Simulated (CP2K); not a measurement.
## Near-edge X-ray absorption of propane by TDDFT

Aim: the absorption lines of gas-phase propane (C K edge), atom by atom, and how they depend on functional, basis and the core-level correction.

Program: CP2K 2026.2. Level of theory: linear-response TDDFT with core-valence separation, all-electron GAPW. Results are calculated unless marked as measured.

### Step 1. The starting structure

Bond lengths: C1–C2 1.519 Å, C2–C3 1.519 Å, C1–H4 1.094 Å, C1–H5 1.095 Å, C1–H6 1.095 Å, C2–H7 1.096 Å, C2–H8 1.096 Å, C3–H9 1.094 Å, C3–H10 1.095 Å, C3–H11 1.095 Å. Angles: C1–C2–C3 111.7°, C1–C2–H7 109.4°, C1–C2–H8 109.4°, C3–C2–H7 109.4°, C3–C2–H8 109.4°, H7–C2–H8 107.3°, C2–C1–H4 110.3°, C2–C1–H5 111.0°, C2–C1–H6 111.0°, H4–C1–H5 108.1°, H4–C1–H6 108.1°, H5–C1–H6 108.3°, C2–C3–H9 110.3°, C2–C3–H10 111.0°.

### Step 2. Relaxing the start structure

The start structure is a rough guess, built from the bonding pattern.

run.inp reads:

```
&GLOBAL
  PROJECT mol
  RUN_TYPE GEO_OPT
  PRINT_LEVEL LOW
  PREFERRED_DIAG_LIBRARY SCALAPACK
&END GLOBAL
&MOTION
  &GEO_OPT
    OPTIMIZER BFGS
    MAX_ITER 60
    MAX_FORCE 6.0E-4
    MAX_DR 6.0E-3
    RMS_DR 3.0E-3
  &END GEO_OPT
&END MOTION
&FORCE_EVAL
  &DFT
    BASIS_SET_FILE_NAME BASIS_MOLOPT_UZH
    POTENTIAL_FILE_NAME POTENTIAL_UZH
    CHARGE 0
    &MGRID
      CUTOFF 320
      REL_CUTOFF 40
    &END MGRID
    &SCF
      EPS_SCF 1.0E-6
      MAX_SCF 60
    &END SCF
    &XC
      &XC_FUNCTIONAL PBE
      &END XC_FUNCTIONAL
    &END XC
  &END DFT
  &SUBSYS
    &CELL
      ABC 12 12 12
      PERIODIC XYZ
    &END CELL
    &TOPOLOGY
      &CENTER_COORDINATES
      &END CENTER_COORDINATES
    &END TOPOLOGY
    &COORD
      C     1.125600    0.516700   -0.317700
      C     0.131200   -0.602600   -0.059300
      C    -1.224600   -0.062000    0.362500
      H     2.092700    0.102700   -0.619600
      H     0.774100    1.176900   -1.117100
      H     1.280200    1.119800    0.582700
      H     0.520400   -1.262600    0.723800
      H     0.017100   -1.205800   -0.966800
      H    -1.922200   -0.885900    0.542500
      H    -1.144200    0.522900    1.284400
      H    -1.650300    0.580000   -0.415400
    &END COORD
    &KIND C
      BASIS_SET TZV2P-MOLOPT-PBE-GTH-q4
      POTENTIAL GTH-PBE-q4
    &END KIND
    &KIND H
      BASIS_SET TZV2P-MOLOPT-PBE-GTH-q1
      POTENTIAL GTH-PBE-q1
    &END KIND
  &END SUBSYS
&END FORCE_EVAL
```

Started as:

```sh
> OMP_NUM_THREADS=2 cp2k.psmp -i run.inp -o run.out
```

Numbers of over 12 decimals in the logs are rounded to 6 here.

Log:

```text
 [... set-up and first SCF ...]
    12 DIIS/Diag.  0.42E-06    1.2     0.00000042       -21.8368922147 -5.34E-11
  *** SCF run converged in    12 steps ***
  Electronic density on regular grids:        -20.0000000001       -0.0000000001
  Core density on regular grids:               19.9999999984       -0.0000000016
  Total charge density on r-space grids:       -0.0000000016
  Total charge density g-space grids:          -0.0000000016
  Overlap energy of the core charge distribution:               2.27759e-06
[...]
Total charge density on r-space grids:       -0.0000000015
  Total charge density g-space grids:          -0.0000000015
  Overlap energy of the core charge distribution:               1.97105e-06
  Self energy of the core charge distribution:                -51.245575
  Core Hamiltonian energy:                                     16.579254
  Hartree energy:                                              20.954907
  Exchange-correlation energy:                                 -8.126056
  Total energy:                                               -21.837467
 ENERGY| Total FORCE_EVAL ( QS ) energy [hartree]            -21.837467
```

It took 68 s on 2 threads of Arm Neoverse V1, shared host; peak memory 0.99 GiB; 1.9 min of CPU time.

The optimisation converged. Bond lengths (Å): C1–C2 1.531, C2–C3 1.531, C–H 1.099 to 1.102.

### Step 3. C K edge, PBEh(45%), aug-cc-pVDZ

One atom of each bonding pattern is excited: C1 (bonded to C and 3 H), counted 2 times and C2 (bonded to 2 C and 2 H).

run.inp reads:

```
&GLOBAL
  PROJECT mol
  RUN_TYPE ENERGY
  PRINT_LEVEL LOW
  PREFERRED_DIAG_LIBRARY SCALAPACK
&END GLOBAL
&FORCE_EVAL
  &DFT
    BASIS_SET_FILE_NAME EMSL_BASIS_SETS
    POTENTIAL_FILE_NAME POTENTIAL
    AUTO_BASIS RI_XAS MEDIUM
    CHARGE 0
    &MGRID
      CUTOFF 300
      REL_CUTOFF 50
      NGRIDS 5
    &END MGRID
    &QS
      METHOD GAPW
    &END QS
    &POISSON
      PERIODIC NONE
      PSOLVER WAVELET
    &END POISSON
    &SCF
      SCF_GUESS ATOMIC
      EPS_SCF 1.0E-07
      MAX_SCF 60
    &END SCF
    &XC
      &XC_FUNCTIONAL
        &HYB_GGA_XC_PBEH
          _BETA 0.45
        &END HYB_GGA_XC_PBEH
      &END XC_FUNCTIONAL
      &HF
        FRACTION 0.45
        &MEMORY
          MAX_MEMORY 3600
        &END MEMORY
      &END HF
    &END XC
    &XAS_TDP
      &DONOR_STATES
        DEFINE_EXCITED BY_INDEX
        ATOM_LIST 1 2
        STATE_TYPES 1s 1s
        N_SEARCH 3
        LOCALIZE
      &END DONOR_STATES
      TAMM_DANCOFF T
      N_EXCITED 30
      GRID C 150 200
      &KERNEL
        RI_REGION 3
        &XC_FUNCTIONAL
          &HYB_GGA_XC_PBEH
            _BETA 0.45
          &END HYB_GGA_XC_PBEH
        &END XC_FUNCTIONAL
        &EXACT_EXCHANGE
          FRACTION 0.45
        &END EXACT_EXCHANGE
      &END KERNEL
    &END XAS_TDP
    &LOCALIZE
    &END LOCALIZE
  &END DFT
  &SUBSYS
    &CELL
      ABC 13 13 13
      PERIODIC NONE
    &END CELL
    &TOPOLOGY
      &CENTER_COORDINATES
      &END CENTER_COORDINATES
    &END TOPOLOGY
    &COORD
      C     1.140537    0.516470   -0.322537
      C     0.131868   -0.604658   -0.059212
      C    -1.237916   -0.071219    0.366900
      H     2.119852    0.122133   -0.627693
      H     0.786340    1.186136   -1.120372
      H     1.292624    1.129641    0.578127
      H     0.523999   -1.278812    0.718495
      H     0.021908   -1.221725   -0.965020
      H    -1.954669   -0.883115    0.552445
      H    -1.159677    0.524283    1.288645
      H    -1.664866    0.580866   -0.409777
    &END COORD
    &KIND C
      BASIS_SET aug-cc-pVDZ
      POTENTIAL ALL
    &END KIND
    &KIND H
      BASIS_SET aug-cc-pVDZ
      POTENTIAL ALL
    &END KIND
  &END SUBSYS
&END FORCE_EVAL
```

Log:

```text
[banner, memory and clock lines left out]
 [... set-up lines ...]
 [... banner ...]
 TOTAL NUMBERS AND MAXIMUM NUMBERS
  Total number of            - Atomic kinds:                                   2
                             - Atoms:                                         11
                             - Shell sets:                                    64
                             - Shells:                                        67
                             - Primitive Cartesian functions:                107
                             - Cartesian basis functions:                    147
                             - Spherical basis functions:                    141
  Maximum angular momentum of the orbital basis functions:                     2
 SCF PARAMETERS         Density guess:                                    ATOMIC
                        max_scf:                                              60
                        max_scf_history:                                       0
                        max_diis:                                              4
                        eps_scf:                                        1.00E-07
                        eps_scf_history:                                0.00E+00
                        eps_diis:                                       1.00E-01
                        eps_eigval:                                     1.00E-05
                        level_shift [a.u.]:                             0.000000
                        Mixing method:                           DIRECT_P_MIXING
                        No outer SCF
 Extrapolation method: initial_guess
 Number of electrons:                                                         26
 Number of occupied orbitals:                                                 13
 Number of molecular orbitals:                                                13
 Number of orbital functions:                                                141
 Number of independent orbital functions:                                    141
 SCF WAVEFUNCTION OPTIMIZATION
  Step     Update method      Time    Convergence         Total energy    Change
     1 P_Mix/Diag. 0.40E+00    7.3     0.46832155      -119.6596107803 -1.20E+02
     2 P_Mix/Diag. 0.40E+00    2.6     0.30343494      -119.2665110998  3.93E-01
     3 P_Mix/Diag. 0.40E+00    2.6     0.18813544      -119.1156304549  1.51E-01
     4 P_Mix/Diag. 0.40E+00    2.6     0.11512100      -119.0585518549  5.71E-02
     5 P_Mix/Diag. 0.40E+00    2.6     0.07018457      -119.0367093210  2.18E-02
     6 DIIS/Diag.  0.33E-02    2.6     0.04405018      -119.0281807407  8.53E-03
     7 DIIS/Diag.  0.39E-03    2.5     0.00078387      -119.0221219956  6.06E-03
     8 DIIS/Diag.  0.23E-03    2.5     0.00010230      -119.0221222913 -2.96E-07
     9 DIIS/Diag.  0.80E-04    2.6     0.00004530      -119.0221223304 -3.91E-08
    10 DIIS/Diag.  0.29E-04    2.6     0.00001411      -119.0221223370 -6.64E-09
    11 DIIS/Diag.  0.54E-05    2.5     0.00000297      -119.0221223388 -1.76E-09
    12 DIIS/Diag.  0.11E-05    2.6     0.00000102      -119.0221223388 -3.93E-11
    13 DIIS/Diag.  0.77E-06    2.6     0.00000032      -119.0221223388 -1.21E-12
    14 DIIS/Diag.  0.11E-06    2.6     0.00000015      -119.0221223388 -4.12E-13
    15 DIIS/Diag.  0.94E-08    2.5     0.00000001      -119.0221223388  2.84E-14
  *** SCF run converged in    15 steps ***
  Electronic density on regular grids:        -20.3422277111        5.6577722889
  Core density on regular grids:               26.0000000000       -0.0000000000
  Hard and soft densities (Lebedev):         -141.3127269023     -135.6549544599
  Total Rho_soft + Rho1_hard - Rho1_soft      -26.0000001535
  Total charge density (r-space):              -0.0000001536
  Total Rho_soft + Rho0_soft (g-space):        -0.0000002018
  Overlap energy of the core charge distribution:               5.50419e-06
  Self energy of the core charge distribution:                -98.622032
  Core Hamiltonian energy:                                    -17.988830
  Hartree energy:                                              40.093769
  Exchange-correlation energy:                                 -4.922648
  Hartree-Fock Exchange energy:                                -8.271304
  GAPW| Exc from hard and soft atomic rho1:                    -5.939876
  GAPW| local Eh = 1 center integrals:                        -23.371207
  Total energy:                                              -119.022122
  !===========================================================================!
  !                              XAS TDP                                      !
  !    Starting TDDFPT driven X-rays absorption spectroscopy calculations     !
  !===========================================================================!
  # Create and initialize the XAS_TDP environment
 LOCALIZE| The spread relative to a set of orbitals is computed
 LOCALIZE| Orbitals to be localized: Those with index between          1 and        3
 LOCALIZE| Spread defined by the Berry phase operator
 LOCALIZE| Optimal unitary transformation generated by Jacobi algorithm
  XAS_TDP| Reference calculation: Restricted Closed-Shell Kohn-Sham
  XAS_TDP| Tamm-Dancoff Approximation (TDA): On
  XAS_TDP| Transition Dipole Representation: VELOCITY
  XAS_TDP| EPS_PGF_XAS: 1.0E-05 (= EPS_PGF_ORB)
  XAS_TDP| EPS_FILTER: 1.0E-10
  XAS_TDP| Radial Grid(s) Info: Kind,  na,  nr
                                   C, 150, 200
  XAS_TDP| RI Region's Radius:  3.00 Ang
  XAS_TDP| XC Kernel Functional(s) used for the kernel:
 [... set-up lines ...]
  XAS_TDP| Exact Exchange Kernel: Yes
  EXACT_EXCHANGE| Scale: 0.450
  EXACT_EXCHANGE| Potential : Coulomb
  EXACT_EXCHANGE| EPS_SCREENING: 1.0E-08
  XAS_TDP| Overlap matrix occupation:  1.00
  # Localizing core orbitals for better identification
    Spread Functional     sum_in -w_i ln(|z_in|^2)    sum_in w_i(1-|z_in|^2)
                          sum_in w_i(1-|z_in|^2)/n
    Initial Spread (Berry) :                 3.7884773190        3.6346096034
                                             1.2115365345
    Localization by iterative Jacobi rotation
    Localization  for spin   1 converged in      2 iterations
    Spread Functional     sum_in -w_i ln(|z_in|^2)    sum_in w_i(1-|z_in|^2)
                          sum_in w_i(1-|z_in|^2)/n
    Total Spread (Berry) :                   0.2952593536        0.2949427619
                                             0.0983142540
  # Diagonalize localized MOs wrt the KS matrix in the subspace of each excited
    atom for better donor state identification.
  # Assign the relevant subset of the    3  lowest energy MOs to excited atoms
                    Associated    Associated        Distance to   MO spread (Ang^2)
  Spin  MO index    atom index     atom kind    MO center (Ang)   -w_i ln(|z_ij|^2)
     1         1             2             C          7.565E-06           2.756E-02
     1         2             1             C          2.155E-05           2.756E-02
  # Integrating the xc kernel on the atomic grids ...
      Excited atom, natoms in RI_REGION:
                 1                   10
                 2                   11
  # Computing the RI 3-center Coulomb integrals ...
  # Computing the RI 3-center Exchange integrals for batch    1(/   1) of 2 atoms of kind: C
  # Start of calculations for donor state of type 1s for atom   1 of kind C
    The following localized MO(s) have been associated with the donor state(s)
    based on the overlap with the components of a minimal STO basis:
                                             Spin   MO index     overlap(sum)
                                                1          2          0.99074
    The next best overlap for spin 1 is 0.00000 for MO with index    1
    Mulliken population analysis retricted to the associated MO(s) yields:
                                                  Spin  MO index     charge
                                                     1         2      0.990
    Calculations done:
    First singlet XAS excitation energy (eV):                283.458767
  # Start of calculations for donor state of type 1s for atom   2 of kind C
    The following localized MO(s) have been associated with the donor state(s)
    based on the overlap with the components of a minimal STO basis:
                                             Spin   MO index     overlap(sum)
                                                1          1          0.99021
    The next best overlap for spin 1 is 0.00000 for MO with index    1
    Mulliken population analysis retricted to the associated MO(s) yields:
                                                  Spin  MO index     charge
                                                     1         1      0.990
    Calculations done:
    First singlet XAS excitation energy (eV):                283.697213
  !===========================================================================!
  !     End of TDDFPT driven X-rays absorption spectroscopy calculations      !
  !===========================================================================!
 ENERGY| Total FORCE_EVAL ( QS ) energy [hartree]           -119.022122
```

The job ended after 53 s (2 threads; peak memory 1.5 GiB).

141 basis functions. The leading line of an atom is its first one with 35 % of the strongest within 2.5 eV of its lowest line over the strength cut. The first lines with a strength over 0.0015, states within 0.01 eV together:

| atom | energy (eV) | states | strength, one atom |
| --- | --- | --- | --- |
| C1 (bonded to C and 3 H), 2 alike | 283.46 | 1 | 0.0058 |
|  | 284.21 | 1 | 0.0169 |
|  | 284.23 | 1 | 0.0166 |
|  | 285.10 | 1 | 0.0044 |
|  | 285.34 | 1 | 0.0058 |
|  | 285.50 | 1 | 0.0019 |
|  | 285.78 | 1 | 0.0024 |
| C2 (bonded to 2 C and 2 H) | 283.70 | 1 | 0.0091 |
|  | 284.34 | 1 | 0.0182 |
|  | 284.76 | 1 | 0.0027 |
|  | 285.59 | 1 | 0.0049 |
|  | 285.78 | 1 | 0.0043 |
|  | 286.61 | 1 | 0.0047 |
|  | 286.68 | 1 | 0.0028 |

On this uncorrected scale the thresholds (GW2X ionisation energy less its shift, from the run below) lie at C1 285.4 and C2 285.7 eV; lines above them are discretised continuum.

Broadened with Gaussians of full width 0.5 eV, alike atoms added (oscillator strength per eV; rows of zeros left out):

| E (eV) | sum | C1 | C2 |
| --- | --- | --- | --- |
| 283.00 | 0.002 | 0.002 | 0.000 |
| 283.25 | 0.015 | 0.013 | 0.002 |
| 283.50 | 0.033 | 0.022 | 0.011 |
| 283.75 | 0.037 | 0.020 | 0.017 |
| 284.00 | 0.092 | 0.076 | 0.016 |
| 284.25 | 0.157 | 0.125 | 0.032 |
| 284.50 | 0.083 | 0.054 | 0.028 |
| 284.75 | 0.022 | 0.012 | 0.011 |
| 285.00 | 0.025 | 0.022 | 0.003 |
| 285.25 | 0.040 | 0.037 | 0.003 |
| 285.50 | 0.045 | 0.033 | 0.012 |
| 285.75 | 0.038 | 0.021 | 0.016 |
| 286.00 | 0.025 | 0.016 | 0.008 |
| 286.25 | 0.045 | 0.037 | 0.008 |
| 286.50 | 0.148 | 0.106 | 0.042 |
| 286.75 | 0.202 | 0.120 | 0.082 |
| 287.00 | 0.112 | 0.052 | 0.060 |
| 287.25 | 0.063 | 0.024 | 0.038 |
| 287.50 | 0.057 | 0.042 | 0.015 |
| 287.75 | 0.063 | 0.059 | 0.004 |
| 288.00 | 0.049 | 0.042 | 0.006 |
| 288.25 | 0.053 | 0.040 | 0.013 |
| 288.50 | 0.088 | 0.060 | 0.028 |
| 288.75 | 0.076 | 0.050 | 0.026 |
| 289.00 | 0.041 | 0.016 | 0.026 |
| 289.25 | 0.044 | 0.004 | 0.040 |
| 289.50 | 0.022 | 0.002 | 0.020 |
| 289.75 | 0.009 | 0.006 | 0.003 |
| 290.00 | 0.010 | 0.010 | 0.000 |
| 290.25 | 0.010 | 0.010 | 0.000 |
| 290.50 | 0.014 | 0.012 | 0.002 |
| 290.75 | 0.017 | 0.011 | 0.006 |
| 291.00 | 0.017 | 0.006 | 0.011 |
| 291.25 | 0.015 | 0.001 | 0.013 |
| 291.50 | 0.022 | 0.001 | 0.021 |

### Step 4. GW2X correction, C K edge

Changed: GW2X switched on. The orbitals of the earlier run with this functional and basis are copied in, so most of the SCF is skipped.

Changes to run.inp since step 3:

```diff
@@ -25,3 +25,3 @@
     &SCF
-      SCF_GUESS ATOMIC
+      SCF_GUESS RESTART
       EPS_SCF 1.0E-07
@@ -64,2 +64,4 @@
       &END KERNEL
+      &GW2X
+      &END GW2X
     &END XAS_TDP
```

Log:

```text
 [... SCF ...]
 Total energy:                                              -119.022122
 [...]
  # Start of calculations for donor state of type 1s for atom   1 of kind C
    The following localized MO(s) have been associated with the donor state(s)
    based on the overlap with the components of a minimal STO basis:
                                             Spin   MO index     overlap(sum)
                                                1          2          0.99074
    The next best overlap for spin 1 is 0.00000 for MO with index    1
    Mulliken population analysis retricted to the associated MO(s) yields:
                                                  Spin  MO index     charge
                                                     1         2      0.990
    - GW2X correction for donor MO with spin  1 and MO index    2:
                             iteration                convergence (eV)
                                     1                       11.341569
                                     2                        1.358189
                                     3                        0.009403
      Final GW2X shift for this donor MO (eV):   6.380155
    Calculations done:
    First singlet XAS excitation energy (eV):                289.838921
    Ionization potentials for XPS (GW2X):                    291.801237
  # Start of calculations for donor state of type 1s for atom   2 of kind C
    The following localized MO(s) have been associated with the donor state(s)
    based on the overlap with the components of a minimal STO basis:
                                             Spin   MO index     overlap(sum)
                                                1          1          0.99021
    The next best overlap for spin 1 is 0.00000 for MO with index    1
    Mulliken population analysis retricted to the associated MO(s) yields:
                                                  Spin  MO index     charge
                                                     1         1      0.990
    - GW2X correction for donor MO with spin  1 and MO index    1:
                             iteration                convergence (eV)
                                     1                       11.516060
                                     2                        1.402219
                                     3                        0.010006
                                     4                        0.000000
      Final GW2X shift for this donor MO (eV):   6.157679
    Calculations done:
    First singlet XAS excitation energy (eV):                289.854892
    Ionization potentials for XPS (GW2X):                    291.818334
  !===========================================================================!
  !     End of TDDFPT driven X-rays absorption spectroscopy calculations      !
  !===========================================================================!
 ENERGY| Total FORCE_EVAL ( QS ) energy [hartree]           -118.268970
```

The job ended after 19 s (2 threads; peak memory 1.4 GiB; 32 s of CPU time).

The closing ENERGY line (-118.269 Ha) differs from the SCF total energy (-119.022 Ha); it is printed after the GW2X step and isn't used here.

Against PBEh(45%) in aug-cc-pVDZ, the leading lines move by +6.38 eV (C1, to 290.59) and +6.16 eV (C2, to 289.86).

| atom | GW2X shift (eV) | core ionisation energy (eV) | leading line (eV) | term value (eV) |
| --- | --- | --- | --- | --- |
| C1 | 6.38 | 291.80 | 290.59 | 1.21 |
| C2 | 6.16 | 291.82 | 289.86 | 1.96 |

[end of part 1 of 2]

[Banner, clock and machine lines of the logs are left out without a mark of their own.]

[Logs are printed without paths, hosts, clocks, repeated set-up lines and the standing remarks that a program may print on its own settings, such as how far it seeks lower states.]

[Hosts, paths, dates, database ids (printed as entryN), source tags and the programs' standing remarks are cut or masked in the printed files.]
